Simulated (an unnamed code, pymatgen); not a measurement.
**BaRu2N2: how the pattern answers Mg in place of Ba**

Space group I4/mmm (no. 139), a = 3.6977 Å, c = 11.3332 Å.

| site | atom | x | y | z |
| --- | --- | --- | --- | --- |
| 2a | Ba | 0 | 0 | 0 |
| 4d | Ru | 1/2 | 0 | 1/4 |
| 4e | N | 0 | 0 | 0.3394 |

The structure is made up (other elements in a known structure type) and was relaxed with DFT (PBE) in that symmetry; it need not be stable.

Calculated pattern (pymatgen): kinematic powder X-ray diffraction, neutral independent atoms without anomalous dispersion, Lorentz-polarisation factor of an unpolarised beam without monochromator, no thermal factor.

Radiation: X-rays of λ = 0.3542 Å; lines of intensity 0.5 or more. Sites are counted in the order of the table. The series: Mg in place of Ba, at the fixed cell. At x = 0.5 the mixed sites hold 0.5 Ba, 0.5 Mg (multiplicity 2), and the other members scale with x.

Line positions don't change along the series; relative intensities do.

```csv
2θ (°),hkl,x = 0,0.1,0.5
3.58,002,16.0,21.2,56.0
5.78,101,33.6,29.7,14.2
7.17,004,38.1,38.1,37.9
7.69,103,31.3,29.1,19.9
7.77,110,1.4,2.2,8.7
8.56,112,100.0,100.0,100.0
10.52,105,8.2,7.3,3.8
10.58,114,4.3,5.7,15.3
10.76,006,<0.5,0.5,2.0
10.99,200,31.0,31.2,32.1
11.57,202,2.9,4.0,11.1
12.43,211,9.7,8.6,4.3
13.14,204,30.1,30.1,29.9
13.28,116,35.5,35.7,36.5
13.43,213,12.6,11.6,7.5
13.72,107,3.5,3.1,1.5
14.36,008,6.1,6.1,6.1
15.24,215,5.9,5.3,2.8
15.41,206,<0.5,0.8,2.9
15.57,220,10.9,10.9,11.2
15.98,222,1.0,1.4,4.0
```

Among lines that reach an intensity of 2 and stay in both lists, at x = 0.5 110 rises most in proportion (1.4 to 8.7) and 101 falls most (33.6 to 14.2). Each list is scaled to its own strongest line, so a change of that line moves all others; ratios of lines are what counts.

The contrast between Ba and Mg is 44 electrons for X-rays and 0.30 fm for neutrons (5.07 and 5.375 fm).

**Question.** A further sample has I(110) = 6.45 and I(101) = 17.93. What is x?

The ratio I(110)/I(101) runs 0.041 at 0, 0.074 at 0.1, 0.612 at 0.5. The sample's 0.360 interpolates to 0.399 on a logarithmic scale of the ratio; the value used was 0.4.

The same ends with neutrons of λ = 1.225 Å (no thermal factor), 2θ from 0° to 65°, the lines of either list (24 at most); a dash means not among the strongest:

```csv
2θ (°),hkl,x = 0,0.5
12.41,002,58.7,56.9
20.07,101,7.5,6.9
24.97,004,2.8,2.9
26.80,103,100.0,100.0
27.09,110,8.3,8.4
29.90,112,17.6,17.9
37.18,114,41.5,40.3
38.69,200,64.5,64.2
40.79,202,24.0,23.2
43.96,211,3.4,3.2
46.60,204,3.6,3.7
47.16,116,88.8,88.4
47.70,213,69.9,69.9
48.78,107,4.0,3.8
51.23,008,3.1,3.1
55.24,206,4.2,4.3
55.88,220,34.5,34.3
57.48,222,13.5,13.0
58.91,118,7.6,7.3
61.84,109,21.2,21.3
62.13,224,2.3,2.3
63.03,303,22.4,22.4
63.18,310,3.8,3.8
63.94,217,5.3,5.0
```

Measured cost of this study's runs, whether or not they are used above (BaRu2N2), all on 4 threads of Arm Neoverse V1, shared host:

| program | run | level | atoms | k-mesh | cutoff | runs | wall time |
| --- | --- | --- | --- | --- | --- | --- | --- |
| pymatgen | X-ray powder pattern | – | – | – | – | 4 | 1.5 to 1.6 s each |
| pymatgen | neutron powder pattern | – | – | – | – | 2 | 1.5 to 1.6 s each |
| unnamed code | cell relaxation | PBE | 5 | 10×10×10 | 420 eV | 1 | 36 s |

[Logs are printed without paths, hosts, clocks, repeated set-up lines and the standing remarks that a program may print on its own settings, such as how far it seeks lower states.]

[A formula made up here can match a known compound.]
